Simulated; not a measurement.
# The 1T-HfS2 bilayer (AA) under a gate, part 3 of 4

Wanted: Fermi level and gate voltage of the 1T-HfS2 bilayer (AA) as it is charged.

Plane-wave DFT, PBEsol-D3(BJ), built-in PAW.

So far. Step 8 (Gated layer, added electrons 10×10¹³ per cm²): Against the uncharged case this takes +6.15 V.

## (9) Gated layer, added electrons -10×10¹³ per cm²

Contents of input.yaml:

```yaml
crystal:
  lattice:
    - [3.5588327478, 0.0, 0.0]
    - [-1.7794163739, 3.0820395675, 0.0]
    - [0.0, 0.0, 47.915654545]
  atoms:
    - { symbol: S, position: [0.6666666667, 0.3333333333, 0.4111391191] }
    - { symbol: Hf, position: [0.0, 0.0, 0.441590273] }
    - { symbol: S, position: [0.3333333333, 0.6666666667, 0.4720160117] }
    - { symbol: S, position: [0.6666666667, 0.3333333333, 0.5279839883] }
    - { symbol: Hf, position: [0.0, 0.0, 0.558409727] }
    - { symbol: S, position: [0.3333333333, 0.6666666667, 0.5888608809] }
  periodic: [true, true, false]
  symmetry: { detect: true }
total_charge: 0.109685
kpoints:
  mp_grid: { grid: [48, 48, 1] }
  band_path:
    path: [[0, 0, 0], [0.5, 0, 0], [0.33333333, 0.33333333, 0], [0, 0, 0]]
    npoints: 16
hamiltonian:
  xc: pbesol
  dispersion: d3bj
scf:
  occupations: { method: fermi_dirac, width: 0.02585 }
  convergence: { dr2_threshold: 1.0e-10 }
output:
  forces: true
  eigenvalues: true
  dos: { projected: true, e_range: [-3, 3], de: 0.01 }
  write_potential: true
  write_density: true
  volumetric_format: npy
  elf: true
external_charges:
  - { charge: 0, barrier: 10, axis: 3, height: 30.716, sigma: 0.25 }
  - { charge: -0.109685, axis: 3, height: 32.216, sigma: 0.33 }
```

Started as:

```console
$ dft run input.yaml --threads 4 --pin off --max-ram 12288MiB --backend cpu --events-out ev --progress --plain --runs-dir out
```

Numbers of over 12 decimals in the logs are rounded to 6 here.

Log:

```text
[...]
Crystal: 6 atoms, lattice volume = 525.561 Å³
Basis set: ecut = 420 eV, 10151 PW (Γ), exchange–correlation on 48×48×648 points (8 copies of the dense FFT grid, shifted against one another)
Bands: 46, of which v1, the nominal top of the filled ones, is band 38 counted from 1 (37 counted from 0)
Symmetry: 6 space group operations
k-points: 217 of 2304 (time reversal used)
[...]
--- Band table (eV; the first three rows and the last of 217) ---
  k-point 0: bands = [... 34 lower, -9.1786, -9.1786, -8.8991, -8.8991, -7.1877, -7.1877, -6.9309, -6.9309, ... 4 higher]
  k-point 1: bands = [... 34 lower, -9.2093, -9.1956, -8.9390, -8.9150, -7.1809, -7.1679, -6.9237, -6.9109, ... 4 higher]
  k-point 2: bands = [... 34 lower, -9.2476, -9.2440, -9.0496, -8.9606, -7.1669, -7.1107, -6.9086, -6.8533, ... 4 higher]
  k-point 216: bands = [... 34 lower, -11.1954, -10.9651, -10.7370, -10.7354, -6.3623, -6.0655, -5.6780, -5.6361, ... 4 higher]
[key lines of the parts left out:]
SCF converged after 16 iterations
Free energy (F): -34745.624848 eV
Fermi energy:    -9.134016 eV
```

Wall time 4.5 min (4 threads of Arm Neoverse V2, shared host); peak memory 3.3 GiB; 18 min of CPU time.

Against the uncharged case this takes -6.45 V.

## (10) The series together

This step: plane-wave DFT, PBEsol-D3(BJ), built-in PAW; charging by gates.

The potential behind each gate is read from every run and counted from the uncharged case.

Voltage on the gate against the layer's Fermi level, from the uncharged case. Gate voltage against added electrons:

```tsv
added electrons (10¹³ per cm²)	gate voltage (V)
-10.00	-6.45
-3.00	-2.28
-1.00	-1.05
0.00	0
1.00	1.02
3.00	2.19
10.00	6.15
```

Charge step over voltage step between neighbouring densities. The total capacitance by added electrons:

```tsv
added electrons (10¹³ per cm²)	total capacitance (µF/cm²)
-6.50	2.69
-2.00	2.60
-0.50	1.53
0.50	1.56
2.00	2.74
6.50	2.84
```

Work function of the face away from the gate. The work function of the far face by added electrons:

```tsv
added electrons (1e13 /cm²)	work function of the far face (eV)
-10.00	6.22
-3.00	6.23
-1.00	6.19
0.00	5.76
1.00	5.35
3.00	5.34
10.00	5.34
```

By hand: 10¹³ electrons per cm² are 0.001 e/Å², which by Gauss's law end a field of 0.181 V/Å. At 10×10¹³ holes per cm² the field towards a gate is 1.810 V/Å, which over the 4 Å from the outer atoms would drop 7.24 V; the run needs 6.45 V.

## (11) Relaxing the charged layer, added electrons -10×10¹³ per cm²

This step: plane-wave DFT, PBEsol-D3(BJ), built-in PAW.

The charged layer is pulled towards the gate and its bonds change, so the atoms are relaxed with one height held.

input.yaml, the sections that differ from step 9:

```yaml
kpoints:
  mp_grid: { grid: [18, 18, 1] }
scf:
  occupations: { method: fermi_dirac, width: 0.05 }
  convergence: { dr2_threshold: 1.0e-09 }
relax:
  f_tol: 0.003
  max_steps: 50
  constraints: [{ site: 3, fix: z }]
output:
  write_potential: true
  write_density: true
  volumetric_format: npy
# crystal, total_charge, hamiltonian, external_charges: as in step 9
```

Log:

```text
[...]
Crystal: 6 atoms, lattice volume = 525.561 Å³
Basis set: ecut = 420 eV, 10151 PW (Γ), exchange–correlation on 48×48×648 points (8 copies of the dense FFT grid, shifted against one another)
Bands: 46, of which v1, the nominal top of the filled ones, is band 38 counted from 1 (37 counted from 0)
Symmetry: 6 space group operations
k-points: 37 of 324 (time reversal used)
[...]
SCF iter   1: F=—  HF=-34747.108835 eV  |F-HF|=—  |Δ(HF+E_count)|=         —  Δρ=2.46e-2  dr2=4.67e0  ethr=3.10e-3  ⟨swp⟩=18.1  Hψ=12939  notcnv=0  defer=5
[...]
SCF iter  14: F=-34745.628552 eV  HF=-34745.628552 eV  |F-HF|=8.52e-9  |Δ(HF+E_count)|=   1.73e-8  Δρ=1.96e-7  dr2=2.11e-10  ethr=1.32e-12  ⟨swp⟩=11.2  Hψ=18227  notcnv=0
SCF 1 converged in 14 iterations: F = -34745.628552 eV  dr2 = 2.11e-10
[...]
relax step   1: F+E_penalty+E_count = -34745.62855247 eV  Δ(F+E_penalty+E_count) = +0.000e0 eV  max|allowed force component| = 3.837e-1 eV/Å  Δτ_max = 0.0000 Å  (14 SCF iters, accepted)
[...]
SCF iter  11: F=-34745.632841 eV  HF=-34745.632841 eV  |F-HF|=7.51e-9  |Δ(HF+E_count)|=  7.64e-10  Δρ=1.94e-7  dr2=1.87e-10  ethr=1.32e-12  ⟨swp⟩=11.5  Hψ=17828  notcnv=0
SCF 2 converged in 11 iterations: F = -34745.632841 eV  dr2 = 1.87e-10
relax step   2: F+E_penalty+E_count = -34745.63284121 eV  Δ(F+E_penalty+E_count) = -4.289e-3 eV  max|allowed force component| = 1.013e-1 eV/Å  Δτ_max = 0.0439 Å  (11 SCF iters, accepted)
SCF iter   1: F=—  HF=-34745.633773 eV  |F-HF|=—  |Δ(HF+E_count)|=         —  Δρ=7.53e-4  dr2=4.00e-3  ethr=5.47e-5  ⟨swp⟩=3.9  Hψ=4056  notcnv=0  defer=84
[...]
SCF iter  10: F=-34745.633264 eV  HF=-34745.633264 eV  |F-HF|=4.15e-9  |Δ(HF+E_count)|=   2.17e-8  Δρ=2.67e-7  dr2=6.86e-10  ethr=1.32e-12  ⟨swp⟩=11.7  Hψ=18450  notcnv=0
SCF 3 converged in 10 iterations: F = -34745.633264 eV  dr2 = 6.86e-10
relax step   3: F+E_penalty+E_count = -34745.63326353 eV  Δ(F+E_penalty+E_count) = -4.223e-4 eV  max|allowed force component| = 8.873e-3 eV/Å  Δτ_max = 0.0226 Å  (10 SCF iters, accepted)
[...]
relax step   4: F+E_penalty+E_count = -34745.63327879 eV  Δ(F+E_penalty+E_count) = -1.526e-5 eV  max|allowed force component| = 1.200e-2 eV/Å  Δτ_max = 0.0115 Å  (10 SCF iters, accepted)
SCF iter   1: F=—  HF=-34745.633070 eV  |F-HF|=—  |Δ(HF+E_count)|=         —  Δρ=1.32e-4  dr2=1.44e-4  ethr=1.85e-6  ⟨swp⟩=2.9  Hψ=3686  notcnv=0  defer=84
[...]
SCF iter   9: F=-34745.633290 eV  HF=-34745.633290 eV  |F-HF|=2.82e-9  |Δ(HF+E_count)|=   6.44e-9  Δρ=1.58e-7  dr2=2.83e-10  ethr=1.32e-12  ⟨swp⟩=13.4  Hψ=16218  notcnv=0
SCF 5 converged in 9 iterations: F = -34745.633290 eV  dr2 = 2.83e-10
relax step   5: F+E_penalty+E_count = -34745.63329020 eV  Δ(F+E_penalty+E_count) = -1.140e-5 eV  max|allowed force component| = 5.966e-4 eV/Å  Δτ_max = 0.0041 Å  (9 SCF iters, accepted)
[...]
the band table was solved once a step of the walk had ended and its energy, with any forces and stress, was formed, with the checks that follow a solve (12675 applications of the Hamiltonian). They found nothing against the state; the energy, forces and stress were not computed again (output.eigenvalues in the input reference)
SCF converged after 9 iterations
Free energy (F): -34745.633290 eV
[...]
Internal energy: -34745.623489 eV  (E = F + TS)
E sigma→0 (E₀):  -34745.628390 eV
Entropy (-TS):   -0.009801 eV (-1.633 meV/atom)
Fermi energy:    -9.054133 eV
[...]
--- Forces (eV/Å), atoms and charges each counted from 1 ---
  atom   1  S      0.00000000     0.00000000     0.00007663
  atom   2  Hf     0.00000000    -0.00000000     0.00007255
  atom   3  S      0.00000000    -0.00000000    -0.00011858
  atom   4  S      0.00000000     0.00000000     0.04178828
  atom   5  Hf     0.00000000    -0.00000000    -0.00019016
  atom   6  S     -0.00000000    -0.00000000    -0.00059659
  external charge   1     0.00000000     0.00000000     0.05820760
  external charge   2     0.00000000     0.00000000    -0.09924118
  max |Σ_I F_I| component, the external charges' with the atoms': 1.45e-6 eV/Å
--- Band table (eV; the first three rows and the last of 37) ---
  k-point 0: bands = [... 34 lower, -9.1454, -9.1454, -8.8565, -8.8565, -7.1490, -7.1490, -6.8820, -6.8820, ... 4 higher]
  k-point 1: bands = [... 34 lower, -9.2576, -9.2022, -9.0963, -8.9616, -7.1220, -7.0161, -6.8533, -6.7493, ... 4 higher]
  k-point 2: bands = [... 34 lower, -9.7277, -9.5130, -9.2057, -9.1162, -7.1703, -6.8977, -6.6960, -6.4328, ... 4 higher]
  k-point 36: bands = [... 34 lower, -11.1544, -10.9047, -10.7056, -10.6881, -6.3212, -6.0147, -5.6428, -5.6066, ... 4 higher]
--- Relaxed structure (5 steps of the walk, 5 accepted, 0 SCFs on fresh bases) ---
  F+E_penalty+E_count = -34745.63329020 eV   max|allowed force component| = 5.966e-4 eV/Å
  cell:  # Å, volume = 525.5611 Å³
    - [3.558833, 0.0, 0.0]
    - [-1.779416, 3.082040, 0.0]
    - [0.0, 0.0, 47.915654545]
  atoms:
    - { symbol: S, position: [0.666667, 0.333333, 0.411718] }
    - { symbol: Hf, position: [0, 0, 0.442195] }
    - { symbol: S, position: [0.333333, 0.666667, 0.472587] }
    - { symbol: S, position: [0.666667, 0.333333, 0.5279839883] }
    - { symbol: Hf, position: [0, 0, 0.558939] }
    - { symbol: S, position: [0.333333, 0.666667, 0.588949] }
```

Wall time 2 min (4 threads); peak memory 1.2 GiB.

Relaxation path:

```tsv
step	energy less that of the first step (eV)	largest force component (eV/Å)
1	0.0000	0.3837
2	-0.0043	0.1013
3	-0.0047	0.0089
4	-0.0047	0.0120
5	-0.0047	0.0006
```

Forces are held to the 6 operations that the run works with; a distortion that breaks them can't arise in this run.

The atoms that moved most (Å):

```tsv
atom	dx	dy	dz	length
Hf2	0.000	0.000	0.029	0.029
S1	0.000	0.000	0.028	0.028
S3	0.000	0.000	0.027	0.027
Hf5	0.000	0.000	0.025	0.025
```

The relaxed structure:

```cif
data_structure
_symmetry_space_group_name_H-M 'P 1'
_symmetry_Int_Tables_number 1
_cell_length_a 3.5588
_cell_length_b 3.5588
_cell_length_c 47.9157
_cell_angle_alpha 90.000
_cell_angle_beta 90.000
_cell_angle_gamma 120.000
_cell_volume 525.56
loop_
_atom_site_label
_atom_site_type_symbol
_atom_site_fract_x
_atom_site_fract_y
_atom_site_fract_z
_atom_site_occupancy
S1 S 0.66667 0.33333 0.41172 1
Hf2 Hf 0.00000 0.00000 0.44219 1
S3 S 0.33333 0.66667 0.47259 1
S4 S 0.66667 0.33333 0.52798 1
Hf5 Hf 0.00000 0.00000 0.55894 1
S6 S 0.33333 0.66667 0.58895 1
```

This step gave:

- energy at zero smearing: -34745.6284 eV
- potential beyond the upper barrier and gate, less the barrier, from the Fermi level: 11.93 eV

The relaxation took 5 steps and lowered the energy by 0.0047 eV; the largest force on the free atoms ends at 6.0e-4 eV/Å.

## (12) Relaxing the charged layer, added electrons 10×10¹³ per cm²

Changes to input.yaml since step 11:

```diff
@@ -14,3 +14,3 @@
   symmetry: { detect: true }
-total_charge: 0.109685
+total_charge: -0.109685
 kpoints:
@@ -29,3 +29,3 @@
   - { charge: 0, barrier: 10, axis: 3, height: 30.716, sigma: 0.25 }
-  - { charge: -0.109685, axis: 3, height: 32.216, sigma: 0.33 }
+  - { charge: 0.109685, axis: 3, height: 32.216, sigma: 0.33 }
 output:
```

Log:

```text
[...]
Crystal: 6 atoms, lattice volume = 525.561 Å³
Basis set: ecut = 420 eV, 10151 PW (Γ), exchange–correlation on 48×48×648 points (8 copies of the dense FFT grid, shifted against one another)
Bands: 46, of which v1, the nominal top of the filled ones, is band 38 counted from 1 (37 counted from 0)
Symmetry: 6 space group operations
k-points: 37 of 324 (time reversal used)
[...]
SCF iter   1: F=—  HF=-34748.380206 eV  |F-HF|=—  |Δ(HF+E_count)|=         —  Δρ=2.47e-2  dr2=4.75e0  ethr=3.10e-3  ⟨swp⟩=15.8  Hψ=11523  notcnv=0  defer=13
[...]
SCF iter  13: F=-34746.873089 eV  HF=-34746.873089 eV  |F-HF|=9.55e-9  |Δ(HF+E_count)|=   2.16e-8  Δρ=2.88e-7  dr2=3.81e-10  ethr=1.31e-12  ⟨swp⟩=12.6  Hψ=15993  notcnv=0
SCF 1 converged in 13 iterations: F = -34746.873089 eV  dr2 = 3.81e-10
[...]
relax step   1: F+E_penalty+E_count = -34746.87308946 eV  Δ(F+E_penalty+E_count) = +0.000e0 eV  max|allowed force component| = 3.647e-1 eV/Å  Δτ_max = 0.0000 Å  (13 SCF iters, accepted)
[...]
SCF iter  10: F=-34746.875727 eV  HF=-34746.875727 eV  |F-HF|=5.86e-9  |Δ(HF+E_count)|=   1.52e-8  Δρ=2.16e-7  dr2=2.38e-10  ethr=1.31e-12  ⟨swp⟩=12.8  Hψ=15723  notcnv=0
SCF 2 converged in 10 iterations: F = -34746.875727 eV  dr2 = 2.38e-10
relax step   2: F+E_penalty+E_count = -34746.87572684 eV  Δ(F+E_penalty+E_count) = -2.637e-3 eV  max|allowed force component| = 1.714e-1 eV/Å  Δτ_max = 0.0208 Å  (10 SCF iters, accepted)
SCF iter   1: F=—  HF=-34746.877247 eV  |F-HF|=—  |Δ(HF+E_count)|=         —  Δρ=6.04e-4  dr2=3.11e-3  ethr=2.50e-4  ⟨swp⟩=3.7  Hψ=3057  notcnv=0  defer=65
[...]
SCF iter   9: F=-34746.876919 eV  HF=-34746.876919 eV  |F-HF|=3.38e-9  |Δ(HF+E_count)|=   1.45e-8  Δρ=2.08e-7  dr2=2.48e-10  ethr=1.31e-12  ⟨swp⟩=10.6  Hψ=16753  notcnv=0
SCF 3 converged in 9 iterations: F = -34746.876919 eV  dr2 = 2.48e-10
relax step   3: F+E_penalty+E_count = -34746.87691948 eV  Δ(F+E_penalty+E_count) = -1.193e-3 eV  max|allowed force component| = 7.265e-3 eV/Å  Δτ_max = 0.0185 Å  (9 SCF iters, accepted)
[...]
relax step   4: F+E_penalty+E_count = -34746.87691645 eV  Δ(F+E_penalty+E_count) = +3.025e-6 eV  max|allowed force component| = 9.093e-3 eV/Å  Δτ_max = 0.0165 Å  (9 SCF iters, rejected (line search))
[...]
relax step   5: F+E_penalty+E_count = -34746.87692106 eV  Δ(F+E_penalty+E_count) = -1.581e-6 eV  max|allowed force component| = 1.574e-2 eV/Å  Δτ_max = 0.0082 Å  (9 SCF iters, accepted)
SCF iter   1: F=—  HF=-34746.876700 eV  |F-HF|=—  |Δ(HF+E_count)|=         —  Δρ=5.24e-5  dr2=3.12e-5  ethr=1.88e-7  ⟨swp⟩=2.9  Hψ=3729  notcnv=0  defer=65
[...]
SCF iter   8: F=-34746.876948 eV  HF=-34746.876948 eV  |F-HF|=3.43e-9  |Δ(HF+E_count)|=   1.36e-9  Δρ=2.11e-7  dr2=2.11e-10  ethr=1.31e-12  ⟨swp⟩=10.6  Hψ=16157  notcnv=0
SCF 6 converged in 8 iterations: F = -34746.876948 eV  dr2 = 2.11e-10
relax step   6: F+E_penalty+E_count = -34746.87694818 eV  Δ(F+E_penalty+E_count) = -2.712e-5 eV  max|allowed force component| = 5.760e-4 eV/Å  Δτ_max = 0.0021 Å  (8 SCF iters, accepted)
[...]
SCF converged after 8 iterations
Free energy (F): -34746.876948 eV
[...]
Internal energy: -34746.868840 eV  (E = F + TS)
E sigma→0 (E₀):  -34746.872894 eV
Entropy (-TS):   -0.008108 eV (-1.351 meV/atom)
Fermi energy:    -2.438817 eV
[...]
--- Forces (eV/Å), atoms and charges each counted from 1 ---
  atom   1  S      0.00000000     0.00000000     0.00044879
  atom   2  Hf    -0.00000000    -0.00000000    -0.00005539
  atom   3  S      0.00000000    -0.00000000    -0.00030744
  atom   4  S      0.00000000     0.00000000    -0.04509616
  atom   5  Hf    -0.00000000     0.00000000    -0.00057601
  atom   6  S      0.00000000    -0.00000000     0.00034729
  external charge   1     0.00000000     0.00000000     0.14445391
  external charge   2     0.00000000     0.00000000    -0.09921090
  max |Σ_I F_I| component, the external charges' with the atoms': 4.09e-6 eV/Å
--- Band table (eV; the first three rows and the last of 37) ---
  k-point 0: bands = [... 34 lower, -3.5594, -3.5594, -3.3295, -3.3295, -1.5107, -1.5107, -1.3662, -1.3662, ... 4 higher]
  k-point 1: bands = [... 34 lower, -3.7458, -3.6694, -3.5905, -3.4350, -1.4895, -1.3812, -1.3386, -1.2325, ... 4 higher]
  k-point 2: bands = [... 34 lower, -4.2131, -3.9211, -3.6971, -3.6797, -1.5489, -1.3912, -1.0664, -0.9152, ... 4 higher]
  k-point 36: bands = [... 34 lower, -5.5819, -5.3680, -5.3064, -5.1827, -0.7010, -0.4984, -0.0556, -0.0483, ... 4 higher]
--- Relaxed structure (6 steps of the walk, 5 accepted, 0 SCFs on fresh bases) ---
  F+E_penalty+E_count = -34746.87694818 eV   max|allowed force component| = 5.760e-4 eV/Å
  cell:  # Å, volume = 525.5611 Å³
    - [3.558833, 0.0, 0.0]
    - [-1.779416, 3.082040, 0.0]
    - [0.0, 0.0, 47.915654545]
  atoms:
    - { symbol: S, position: [0.666667, 0.333333, 0.411074] }
    - { symbol: Hf, position: [0, 0, 0.441505] }
    - { symbol: S, position: [0.333333, 0.666667, 0.471985] }
    - { symbol: S, position: [0.666667, 0.333333, 0.5279839883] }
    - { symbol: Hf, position: [0, 0, 0.558111] }
    - { symbol: S, position: [0.333333, 0.666667, 0.589065] }
```

Wall time 2.1 min (4 threads); peak memory 1.2 GiB.

Step by step:

```tsv
step	energy less that of the first step (eV)	largest force component (eV/Å)
1	0.0000	0.3647
2	-0.0026	0.1714
3	-0.0038	0.0073
4	-0.0038	0.0091
5	-0.0038	0.0157
6	-0.0039	0.0006
```

Relaxation step 4 was tried and not accepted.

The run keeps the 6 symmetry operations that it works with, so distortions that break them were not tested.

The atoms that moved most (Å):

```tsv
atom	dx	dy	dz	length
Hf5	0.000	0.000	-0.014	0.014
S6	0.000	0.000	0.010	0.010
```

The relaxed structure:

```xyz
6
Lattice="3.5588 0.0000 0.0000 -1.7794 3.0820 0.0000 0.0000 0.0000 47.9157" Properties=species:S:1:pos:R:3
S     1.7794    1.0273   19.6969
Hf    0.0000    0.0000   21.1550
S     0.0000    2.0547   22.6155
S     1.7794    1.0273   25.2987
Hf    0.0000    0.0000   26.7423
S     0.0000    2.0547   28.2254
```

Numbers from this step:

* energy at zero smearing: -34746.8729 eV
* potential beyond the upper barrier and gate, less the barrier, from the Fermi level: -0.4709 eV

The relaxation took 6 steps and lowered the energy by 0.0039 eV; the largest force on the free atoms ends at 5.8e-4 eV/Å.

(Continued in part 4 of 4.)

[Logs are printed without paths, hosts, clocks, repeated set-up lines and the standing remarks that a program may print on its own settings, such as how far it seeks lower states.]

[Hosts, paths, dates, database ids (printed as entryN), source tags and the programs' standing remarks are cut or masked in the printed files.]

[Maps of the electrostatic potential energy from the program leave out the sawtooth potential of an applied field or a dipole correction, so their vacuum need not be flat; planar profiles and work functions include it.]
